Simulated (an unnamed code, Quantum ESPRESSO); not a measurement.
# ZrN(001): the work function at a withheld member of a series

Method. Quantum ESPRESSO 7.5, PBE, GBRV ultrasoft. Symmetric 1×1 slabs with 16 Å of vacuum in the starting cell; the two outer layers of each face relax in a periodic cell and the inner ones are held; a run under open boundaries (ESM, bc1) then gives the work function. Cold smearing of 0.02 Ry, one mesh for all thicknesses. The slabs take the lattice constants of the bulk relaxed by the same program. The series steps the number of layers.

```tsv
number of layers	work function (eV)
3 layers	2.2588
4 layers	2.1662
5 layers	2.3103
6 layers	2.2684
7 layers	2.2924
8 layers	2.2996
```

To predict: What is the work function at 9 layers?

By hand: The rows at 7 layers and 8 layers give a slope of (2.2996 − (2.2924))/(8 − (7)) = 0.0072, so a straight line gives 2.3068 eV. A parabola through these and the row at 6 layers gives 2.2900 eV.

**The withheld run.** 2.2819 eV. The line misses by +0.0249 and the parabola by +0.0081 eV. The parabola does better, partly by luck: the series turns more than once.

**Limits.** Unreconstructed faces. One mesh, so part of the swing with thickness is sampling.

Measured cost of this study's runs, whether or not they are used above (Quantum ESPRESSO's pw.x, PBE, ZrN, k-mesh 10×10×1, cutoff 40 Ry), all on 4 MPI ranks of Arm Neoverse V1, shared host:

| run | atoms | wall time |
| --- | --- | --- |
| relaxation of atoms | 6 | 3.9 min |
| SCF | 6 | 2.7 min |
| relaxation of atoms | 8 | 11 min |
| SCF | 8 | 3.5 min |
| relaxation of atoms | 10 | 8 min |
| SCF | 10 | 4.9 min |
| relaxation of atoms | 12 | 25 min |
| SCF | 12 | 9.6 min |
| relaxation of atoms | 14 | 16 min |
| SCF | 14 | 11 min |
| relaxation of atoms | 16 | 39 min |
| SCF | 16 | 16 min |
| relaxation of atoms | 18 | 34 min |
| SCF | 18 | 21 min |

[Logs are printed without paths, hosts, clocks, repeated set-up lines and the standing remarks that a program may print on its own settings, such as how far it seeks lower states.]
